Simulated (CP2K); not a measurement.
## Near-edge X-ray absorption of 3-formylpyrrole by TDDFT

Wanted: line positions and strengths at the C K edge of 3-formylpyrrole.

Program: CP2K 2026.2. Level of theory: linear-response TDDFT with core-valence separation, all-electron GAPW. Results are calculated unless marked as measured.

Most raw output is cut from this account.

## Step 1: The structure

Bond lengths: O1–C2 1.227 Å, C2–C3 1.452 Å, C3–C4 1.423 Å, C4–C5 1.378 Å, C5–N6 1.370 Å, C3–C7 1.383 Å, N6–C7 1.369 Å, C2–H8 1.103 Å, C4–H9 1.083 Å, C5–H10 1.082 Å, N6–H11 1.012 Å, C7–H12 1.083 Å. Angles: O1–C2–C3 124.1°, O1–C2–H8 120.8°, C3–C2–H8 115.1°, C2–C3–C4 127.9°, C2–C3–C7 125.6°, C4–C3–C7 106.5°, C3–C4–C5 107.7°, C3–C4–H9 127.0°, C5–C4–H9 125.3°, C4–C5–N6 108.0°, C4–C5–H10 131.3°, N6–C5–H10 120.7°, C5–N6–C7 109.3°, C5–N6–H11 125.5°.

## Step 2: Geometry

The start structure is a rough guess, built from the bonding pattern.

File run.inp:

```
&GLOBAL
  PROJECT mol
  RUN_TYPE GEO_OPT
  PRINT_LEVEL LOW
  PREFERRED_DIAG_LIBRARY SCALAPACK
&END GLOBAL
&MOTION
  &GEO_OPT
    OPTIMIZER BFGS
    MAX_ITER 60
    MAX_FORCE 6.0E-4
    MAX_DR 6.0E-3
    RMS_DR 3.0E-3
  &END GEO_OPT
&END MOTION
&FORCE_EVAL
  &DFT
    BASIS_SET_FILE_NAME BASIS_MOLOPT_UZH
    POTENTIAL_FILE_NAME POTENTIAL_UZH
    CHARGE 0
    &MGRID
      CUTOFF 320
      REL_CUTOFF 40
    &END MGRID
    &SCF
      EPS_SCF 1.0E-6
      MAX_SCF 60
    &END SCF
    &XC
      &XC_FUNCTIONAL PBE
      &END XC_FUNCTIONAL
    &END XC
  &END DFT
  &SUBSYS
    &CELL
      ABC 13 13 13
      PERIODIC XYZ
    &END CELL
    &TOPOLOGY
      &CENTER_COORDINATES
      &END CENTER_COORDINATES
    &END TOPOLOGY
    &COORD
      O    -2.734100   -1.085300    0.180800
      C    -2.080100   -0.098200   -0.141700
      C    -0.633800   -0.014800   -0.048900
      C     0.203200    1.082200   -0.397700
      C     1.505800    0.712800   -0.143700
      N     1.495000   -0.566600    0.346300
      C     0.203100   -1.016400    0.407500
      H    -2.577400    0.805900   -0.531500
      H    -0.109400    2.040800   -0.792500
      H     2.437500    1.248800   -0.269100
      H     2.312400   -1.097400    0.620600
      H    -0.022300   -2.011700    0.770000
    &END COORD
    &KIND O
      BASIS_SET TZV2P-MOLOPT-PBE-GTH-q6
      POTENTIAL GTH-PBE-q6
    &END KIND
    &KIND C
      BASIS_SET TZV2P-MOLOPT-PBE-GTH-q4
      POTENTIAL GTH-PBE-q4
    &END KIND
    &KIND N
      BASIS_SET TZV2P-MOLOPT-PBE-GTH-q5
      POTENTIAL GTH-PBE-q5
    &END KIND
    &KIND H
      BASIS_SET TZV2P-MOLOPT-PBE-GTH-q1
      POTENTIAL GTH-PBE-q1
    &END KIND
  &END SUBSYS
&END FORCE_EVAL
```

On the command line:

```
OMP_NUM_THREADS=2 cp2k.psmp -i run.inp -o run.out
```

Elapsed: 2.4 min, on 2 threads of Arm Neoverse V2, shared host; peak memory 1.2 GiB; 4 min of CPU time.

The optimisation converged. Bond lengths (Å): O1–C2 1.233, C2–C3 1.457, C3–C4 1.435, C3–C7 1.396, C4–C5 1.377, C5–N6 1.387, N6–C7 1.363, C–H 1.083 to 1.119, N–H 1.014.

## Step 3: C K edge, PBEh(45%), aug-cc-pVDZ

One atom of each bonding pattern is excited: C2 (bonded to C, O and H), C3 (bonded to 3 C), C4 (bonded to 2 C and H), C5 (bonded to C, N and H) and C7 (bonded to C, N and H).

File run.inp:

```
&GLOBAL
  PROJECT mol
  RUN_TYPE ENERGY
  PRINT_LEVEL LOW
  PREFERRED_DIAG_LIBRARY SCALAPACK
&END GLOBAL
&FORCE_EVAL
  &DFT
    BASIS_SET_FILE_NAME EMSL_BASIS_SETS
    POTENTIAL_FILE_NAME POTENTIAL
    AUTO_BASIS RI_XAS MEDIUM
    CHARGE 0
    &MGRID
      CUTOFF 300
      REL_CUTOFF 50
      NGRIDS 5
    &END MGRID
    &QS
      METHOD GAPW
    &END QS
    &POISSON
      PERIODIC NONE
      PSOLVER WAVELET
    &END POISSON
    &SCF
      SCF_GUESS ATOMIC
      EPS_SCF 1.0E-07
      MAX_SCF 60
    &END SCF
    &XC
      &XC_FUNCTIONAL
        &HYB_GGA_XC_PBEH
          _BETA 0.45
        &END HYB_GGA_XC_PBEH
      &END XC_FUNCTIONAL
      &HF
        FRACTION 0.45
        &MEMORY
          MAX_MEMORY 4800
        &END MEMORY
      &END HF
    &END XC
    &XAS_TDP
      &DONOR_STATES
        DEFINE_EXCITED BY_INDEX
        ATOM_LIST 2 3 4 5 7
        STATE_TYPES 1s 1s 1s 1s 1s
        N_SEARCH 7
        LOCALIZE
      &END DONOR_STATES
      TAMM_DANCOFF T
      N_EXCITED 30
      GRID C 150 200
      &KERNEL
        RI_REGION 3
        &XC_FUNCTIONAL
          &HYB_GGA_XC_PBEH
            _BETA 0.45
          &END HYB_GGA_XC_PBEH
        &END XC_FUNCTIONAL
        &EXACT_EXCHANGE
          FRACTION 0.45
        &END EXACT_EXCHANGE
      &END KERNEL
    &END XAS_TDP
    &LOCALIZE
    &END LOCALIZE
  &END DFT
  &SUBSYS
    &CELL
      ABC 14 14 14
      PERIODIC NONE
    &END CELL
    &TOPOLOGY
      &CENTER_COORDINATES
      &END CENTER_COORDINATES
    &END TOPOLOGY
    &COORD
      O    -2.762910   -1.073108    0.169661
      C    -2.078151   -0.097312   -0.143807
      C    -0.626688   -0.024308   -0.042844
      C     0.207573    1.087780   -0.397786
      C     1.511161    0.723560   -0.144996
      N     1.491422   -0.571489    0.350154
      C     0.212879   -1.039035    0.419524
      H    -2.566129    0.827673   -0.541038
      H    -0.123043    2.041579   -0.795216
      H     2.446392    1.255806   -0.271632
      H     2.314327   -1.098409    0.620364
      H    -0.026835   -2.032737    0.777614
    &END COORD
    &KIND O
      BASIS_SET aug-cc-pVDZ
      POTENTIAL ALL
    &END KIND
    &KIND C
      BASIS_SET aug-cc-pVDZ
      POTENTIAL ALL
    &END KIND
    &KIND N
      BASIS_SET aug-cc-pVDZ
      POTENTIAL ALL
    &END KIND
    &KIND H
      BASIS_SET aug-cc-pVDZ
      POTENTIAL ALL
    &END KIND
  &END SUBSYS
&END FORCE_EVAL
```

It took 1.9 min on 2 threads; peak memory 2.5 GiB; 3.3 min of CPU time.

206 basis functions. The leading line of an atom is its first one with 35 % of the strongest within 2.5 eV of its lowest line over the strength cut. The first lines with a strength over 0.0015, states within 0.01 eV together:

```
                     atom  energy (eV)  states  strength, one atom
C2 (bonded to C, O and H)       281.60       1              0.0631
                                286.47       1              0.0155
                                287.21       1              0.0032
                                287.71       2              0.0038
                                288.41       1              0.0104
                                288.80       1              0.0040
                                289.08       1              0.0017
       C3 (bonded to 3 C)       281.62       1              0.0155
                                284.01       1              0.0334
                                284.27       1              0.0082
                                285.70       1              0.0020
                                286.05       2              0.0033
                                286.88       1              0.0058
                                287.10       1              0.0032
 C4 (bonded to 2 C and H)       281.80       1              0.0484
                                283.33       1              0.0025
                                284.27       1              0.0076
                                284.77       1              0.0034
                                285.57       1              0.0036
                                286.50       1              0.0016
                                286.81       1              0.0073
C5 (bonded to C, N and H)       282.74       1              0.0526
                                284.72       1              0.0110
                                285.66       1              0.0033
                                286.41       1              0.0034
                                286.65       1              0.0032
                                287.07       1              0.0020
                                287.48       1              0.0128
C7 (bonded to C, N and H)       281.85       1              0.0508
                                285.07       1              0.0084
                                286.12       1              0.0057
                                286.76       1              0.0023
                                287.25       1              0.0085
                                287.85       1              0.0140
                                288.35       1              0.0087
```

On this uncorrected scale the thresholds (GW2X ionisation energy less its shift, from the run below) lie at C2 288.2, C3 286.1, C4 286.2, C5 287.1 and C7 287.3 eV; lines above them are discretised continuum.

Broadened with Gaussians of full width 0.5 eV, alike atoms added (oscillator strength per eV; rows of zeros left out):

```csv
E (eV),sum,C2,C3,C4
281.00,0.003,0.002,0.000,0.000
281.25,0.042,0.030,0.007,0.003
281.50,0.190,0.106,0.025,0.034
281.75,0.291,0.093,0.024,0.088
282.00,0.158,0.020,0.006,0.058
282.25,0.034,0.001,0.000,0.010
282.50,0.053,0.000,0.000,0.000
282.75,0.099,0.000,0.000,0.000
283.00,0.049,0.000,0.000,0.001
283.25,0.010,0.000,0.000,0.004
283.50,0.007,0.000,0.004,0.004
283.75,0.032,0.000,0.030,0.001
284.00,0.076,0.000,0.070,0.006
284.25,0.066,0.000,0.048,0.015
284.50,0.037,0.000,0.013,0.011
284.75,0.035,0.000,0.002,0.007
285.00,0.028,0.000,0.001,0.004
285.25,0.018,0.000,0.002,0.003
285.50,0.021,0.000,0.006,0.007
285.75,0.025,0.000,0.008,0.005
286.00,0.027,0.003,0.008,0.001
286.25,0.042,0.017,0.004,0.002
286.50,0.059,0.029,0.003,0.009
286.75,0.064,0.013,0.012,0.022
287.00,0.070,0.006,0.019,0.025
287.25,0.079,0.008,0.019,0.017
287.50,0.088,0.009,0.021,0.012
287.75,0.095,0.009,0.022,0.011
288.00,0.107,0.007,0.032,0.018
288.25,0.123,0.018,0.039,0.025
288.50,0.120,0.023,0.025,0.030
288.75,0.092,0.015,0.010,0.025
289.00,0.066,0.012,0.004,0.013
289.25,0.061,0.013,0.004,0.010
289.50,0.051,0.011,0.005,0.006
289.75,0.051,0.009,0.005,0.011
290.00,0.047,0.007,0.003,0.012
```

## Step 4: GW2X correction, C K edge

Changed: GW2X switched on. The orbitals of the earlier run with this functional and basis are copied in, so most of the SCF is skipped.

Changes to run.inp since step 3:

```diff
@@ -25,3 +25,3 @@
     &SCF
-      SCF_GUESS ATOMIC
+      SCF_GUESS RESTART
       EPS_SCF 1.0E-07
@@ -64,2 +64,4 @@
       &END KERNEL
+      &GW2X
+      &END GW2X
     &END XAS_TDP
```

The job ended after 50 s (2 threads; peak memory 2.6 GiB; 89 s of CPU time).

The closing ENERGY line (-321.567 Ha) differs from the SCF total energy (-323.192 Ha); it is printed after the GW2X step and isn't used here.

Against PBEh(45%) in aug-cc-pVDZ, the leading lines move by +6.59 eV (C2, to 288.19), +5.51 eV (C3, to 287.13), +5.88 eV (C4, to 287.68), +5.70 eV (C5, to 288.44) and +5.65 eV (C7, to 287.50).

```
atom  GW2X shift (eV)  core ionisation energy (eV)  leading line (eV)  term value (eV)
  C2             6.59                       294.82             288.19             6.63
  C3             5.52                       291.59             287.13             4.46
  C4             5.88                       292.05             287.68             4.37
  C5             5.70                       292.78             288.44             4.34
  C7             5.65                       292.93             287.50             5.43
```

## Step 5: Another functional, C K edge

Changed: functional from PBEh(45%) to PBE0.

Changes to run.inp since step 3:

```diff
@@ -32,3 +32,2 @@
         &HYB_GGA_XC_PBEH
-          _BETA 0.45
         &END HYB_GGA_XC_PBEH
@@ -36,3 +35,3 @@
       &HF
-        FRACTION 0.45
+        FRACTION 0.25
         &MEMORY
@@ -57,3 +56,2 @@
           &HYB_GGA_XC_PBEH
-            _BETA 0.45
           &END HYB_GGA_XC_PBEH
@@ -61,3 +59,3 @@
         &EXACT_EXCHANGE
-          FRACTION 0.45
+          FRACTION 0.25
         &END EXACT_EXCHANGE
```

The job ended after 1.8 min (2 threads; peak memory 2.5 GiB).

Against PBEh(45%) in aug-cc-pVDZ, the leading lines move by -5.22 eV (C2, to 276.38), -6.25 eV (C3, to 275.37), -5.99 eV (C4, to 275.81), -5.62 eV (C5, to 277.12) and -5.69 eV (C7, to 276.16); the strength of C2's goes from 0.0631 to 0.0475. The next line of C2 over the strength cut lies 3.54 eV higher, against 4.87.

## Step 6: Another basis, C K edge

Changed: basis from aug-cc-pVDZ to pc-2.

Changes to run.inp since step 3:

```diff
@@ -92,3 +92,3 @@
     &KIND O
-      BASIS_SET aug-cc-pVDZ
+      BASIS_SET pc-2
       POTENTIAL ALL
@@ -96,3 +96,3 @@
     &KIND C
-      BASIS_SET aug-cc-pVDZ
+      BASIS_SET pc-2
       POTENTIAL ALL
@@ -100,3 +100,3 @@
     &KIND N
-      BASIS_SET aug-cc-pVDZ
+      BASIS_SET pc-2
       POTENTIAL ALL
@@ -104,3 +104,3 @@
     &KIND H
-      BASIS_SET aug-cc-pVDZ
+      BASIS_SET pc-2
       POTENTIAL ALL
```

Run time: 2.5 min. Hardware: 2 threads; peak memory 4 GiB.

Against PBEh(45%) in aug-cc-pVDZ, the leading lines move by -0.26 eV (C2, to 281.34), -0.30 eV (C3, to 281.32), -0.25 eV (C4, to 281.55), -0.29 eV (C5, to 282.45) and -0.26 eV (C7, to 281.59); the strength of C2's goes from 0.0631 to 0.0664. The next line of C2 over the strength cut lies 5.16 eV higher, against 4.87.

| atom | energy (eV) | states | strength, one atom |
| --- | --- | --- | --- |
| C2 (bonded to C, O and H) | 281.34 | 1 | 0.0664 |
|  | 286.50 | 1 | 0.0240 |
|  | 286.98 | 1 | 0.0037 |
|  | 287.84 | 1 | 0.0042 |
| C3 (bonded to 3 C) | 281.32 | 1 | 0.0165 |
|  | 283.79 | 1 | 0.0274 |
|  | 284.05 | 1 | 0.0194 |
|  | 286.01 | 1 | 0.0079 |
| C4 (bonded to 2 C and H) | 281.55 | 1 | 0.0510 |
|  | 283.12 | 1 | 0.0023 |
|  | 284.33 | 1 | 0.0138 |
|  | 285.03 | 1 | 0.0037 |
| C5 (bonded to C, N and H) | 282.45 | 1 | 0.0552 |
|  | 284.73 | 1 | 0.0163 |
|  | 285.84 | 1 | 0.0061 |
|  | 287.05 | 1 | 0.0084 |
| C7 (bonded to C, N and H) | 281.59 | 1 | 0.0536 |
|  | 285.11 | 1 | 0.0130 |
|  | 286.29 | 1 | 0.0085 |
|  | 287.04 | 1 | 0.0016 |

## Step 7: The C K edge level by level

| level | exact exchange (%) | C2 (eV) | C3 (eV) | C4 (eV) | C5 (eV) | C7 (eV) |
| --- | --- | --- | --- | --- | --- | --- |
| PBE0 | 25 | 276.38 | 275.37 | 275.81 | 277.12 | 276.16 |
| PBEh(45%) | 45 | 281.60 | 281.62 | 281.80 | 282.74 | 281.85 |
| PBEh(45%) + GW2X | 45 | 288.19 | 287.13 | 287.68 | 288.44 | 287.50 |

Leading lines.

## Step 8: Results

| Item | Value |
| --- | --- |
| C 1s ionisation energy, PBEh(45%) + GW2X | C2 294.82, C3 291.59, C4 292.05, C5 292.78 and C7 292.93 eV |
| C K edge, leading lines, PBEh(45%) + GW2X | C2 288.19 eV, C3 287.13 eV, C4 287.68 eV, C5 288.44 eV and C7 287.50 eV |

What this shows: At the C K edge the leading line of C2 moves from 276.4 eV (PBE0) to 281.6 eV (PBEh(45%)); with GW2X it lies at 288.2 eV (PBEh(45%)). At PBEh(45%) + GW2X the leading lines run from C3 (bonded to 3 C) to C5 (bonded to C, N and H) over 1.31 eV. Lines are vertical, at one geometry, with no vibrational structure. GW2X ionisation energies and lines can be off by 1 to 2 eV either way, and a good line position may hide errors that cancel. These values hold no scalar relativity, about 0.1 eV for C 1s. Rydberg lines, and the discretised continuum above threshold, depend on the basis and the box.

[Logs are printed without paths, hosts, clocks, repeated set-up lines and the standing remarks that a program may print on its own settings, such as how far it seeks lower states.]

[Hosts, paths, dates, database ids (printed as entryN), source tags and the programs' standing remarks are cut or masked in the printed files.]
